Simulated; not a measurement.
## Finding the fault: the unslipped end of a generalised stacking fault on (111) (shuffle set) of a GaAs-GaSb solid solution (48 atoms)

Program: an electronic-structure code. The cell: 24 Ga, 10 Sb and 14 As.

Input file input.yaml:

```yaml
crystal:
  lattice:
    - [8.2665, 0.0, 0.0]
    - [0.0, 7.159, 0.0]
    - [0.0, 0.0, 20.24871]
  atoms:
    - { symbol: Ga, position: [0.75173, 0.49949, 0.93768], spin: 2.0 }
    - { symbol: Sb, position: [0.74952, 0.4992, 0.06321] }
    - { symbol: Ga, position: [0.74992, 0.83, 0.10396] }
    - { symbol: As, position: [0.74874, 0.83388, 0.2295] }
    - { symbol: Ga, position: [0.25095, 0.49954, 0.93758] }
    - { symbol: As, position: [0.25074, 0.4992, 0.06177] }
    - { symbol: Ga, position: [0.2503, 0.82928, 0.10454] }
    - { symbol: As, position: [0.24997, 0.834, 0.22878] }
    - { symbol: Ga, position: [0.49989, 0.99956, 0.93837] }
    - { symbol: As, position: [0.50042, 0.99925, 0.06255] }
    - { symbol: Ga, position: [0.50111, 0.33332, 0.10376] }
    - { symbol: As, position: [0.50095, 0.3356, 0.22934] }
    - { symbol: Ga, position: [0.49883, 0.66593, 0.2709] }
    - { symbol: As, position: [0.49935, 0.66478, 0.39516] }
    - { symbol: Ga, position: [0.7518, 0.16793, 0.27045] }
    - { symbol: Sb, position: [0.75113, 0.16633, 0.39564] }
    - { symbol: Ga, position: [0.74761, 0.49978, 0.43723] }
    - { symbol: Sb, position: [0.75138, 0.49925, 0.56253] }
    [... 24 atom lines left out ...]
    - { symbol: Ga, position: [0.00202, 0.33333, 0.60397] }
    - { symbol: As, position: [0.99901, 0.33141, 0.72925] }
    - { symbol: Ga, position: [0.0023, 0.66722, 0.77169] }
    - { symbol: As, position: [0.99766, 0.66543, 0.89609] }
    - { symbol: Ga, position: [0.24964, 0.16662, 0.77061] }
    - { symbol: Sb, position: [0.25174, 0.16416, 0.8957] }
kpoints:
  mp_grid: { grid: [2, 2, 1] }
hamiltonian:
  xc: pbe
scf:
  occupations: { method: fermi_dirac, width: 0.05 }
  max_iter: 100
output:
  forces: true
```

The run is started by

```bash
$ dft run input.yaml --threads 4 --pin off --max-ram 8192MiB --backend cpu --events-out ev --progress --plain --runs-dir out
```

Output:

```text
Error: inconsistent input (magnetization.spin_polarized): false but per-atom `spin:`, `per_species`, `initial_magnetization`, `magnetic_field`, or `spin_locking` is set
```

Elapsed: 0.02 s, on 4 threads of Intel Xeon Platinum 8488C (Sapphire Rapids), shared host; peak memory 0.04 GiB.

**Question.** What is wrong with this input, and how is it mended?

A moment without spin polarisation: crystal.atoms[0].spin = 2.0 and starting moments = "other".

The fix is to switch spin polarisation on, or take the moment out.

The program refused it before any cycle.

[Logs are printed without paths, hosts, clocks, repeated set-up lines and the standing remarks that a program may print on its own settings, such as how far it seeks lower states.]

[Hosts, paths, dates, database ids (printed as entryN), source tags and the programs' standing remarks are cut or masked in the printed files.]
